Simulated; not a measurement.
## NbGe2P4 bilayer, AB: dipole of the cell against applied field, fitted and tested on a withheld row

System: NbGe2P4 bilayer, AB, 8 P, 4 Ge and 2 Nb in the cell. Cell as run: a = 3.522, b = 3.522, c = 39.761 Å, angles 90.0, 90.0, 120.0°, 14 atoms. From the study “NbGe2P4 bilayer (AB) in a perpendicular field”.

Method: plane-wave DFT, PBEsol-D3(BJ), built-in PAW; response to a field along the normal, atoms held. The program's warnings: xc potential rough in thin density. There is no gap over 0.03 eV, with or without the field. The first relaxation ran with spin and lost its moment, and the later runs have none; other magnetic states were not tried. Spin-orbit coupling is left out. The outer anions sit over the metal atoms, one of several polytypes of such layers and not the lowest for every compound.

Results; the value marked ? is withheld:

```csv
applied field (V/Å),dipole of the cell (e·Å)
-0.25,-0.3557
-0.03,-0.0441
0,-0.0016
0.03,0.0409
0.15,?
0.25,0.3525
```

Fit the rows given and predict the dipole of the cell at applied field = 0.15 V/Å.

**Law.** In a weak field the induced dipole is proportional to the field, so the points should lie on a straight line whose intercept is the permanent dipole. In symbols, p = c0 + c1 F, with dipole of the cell in e·Å.

**Fit.** Least squares on 5 rows: the means are 0 for F and -0.0016 for the value; the sums about the means are Sxx = 0.1268 and Sxy = 0.1796. So c1 = Sxy/Sxx = 1.4164 and c0 = -0.0016 − c1 × 0 = -0.0016.

```csv
applied field (V/Å),computed,fit,computed − fit
-0.25,-0.3557,-0.35570,0.00000
-0.03,-0.0441,-0.04409,-0.00001
0,-0.0016,-0.00160,0.00000
0.03,0.0409,0.04089,0.00001
0.25,0.3525,0.35250,0.00000
```

The slope, 1.42 e Å²/V, is the response of the cell; times 14.40 eV Å it is a polarisability volume α of 20.4 Å³. Over the cell's area of 10.74 Å², 4πα/A = 23.9 Å, which in a slab model is d (1 − 1/ε).

**Prediction.** At applied field = 0.15 V/Å the law predicts 0.21086 e·Å. The computed value is 0.2108 e·Å, within one unit of its last digit of the prediction. The row lies between fitted rows, so this is an interpolation. The miss is of the size of the rounding of the printed values.

Measured cost of this study's runs, whether or not they are used above (PBEsol-D3(BJ), NbGe2P4, 14 atoms, k-mesh 18×18×1, cutoff 420 eV), all on 4 threads of Intel Xeon Platinum 8375C at 2.90GHz (Ice Lake), shared host:

| run | runs | wall time |
| --- | --- | --- |
| SCF, bands and DOS | 2 | 79 to 83 s each |
| SCF and bands | 4 | 50 s each |

[Logs are printed without paths, hosts, clocks, repeated set-up lines and the standing remarks that a program may print on its own settings, such as how far it seeks lower states.]

[Hosts, paths, dates, database ids (printed as entryN), source tags and the programs' standing remarks are cut or masked in the printed files.]

[Maps of the electrostatic potential energy from the program leave out the sawtooth potential of an applied field or a dipole correction, so their vacuum need not be flat; planar profiles and work functions include it.]
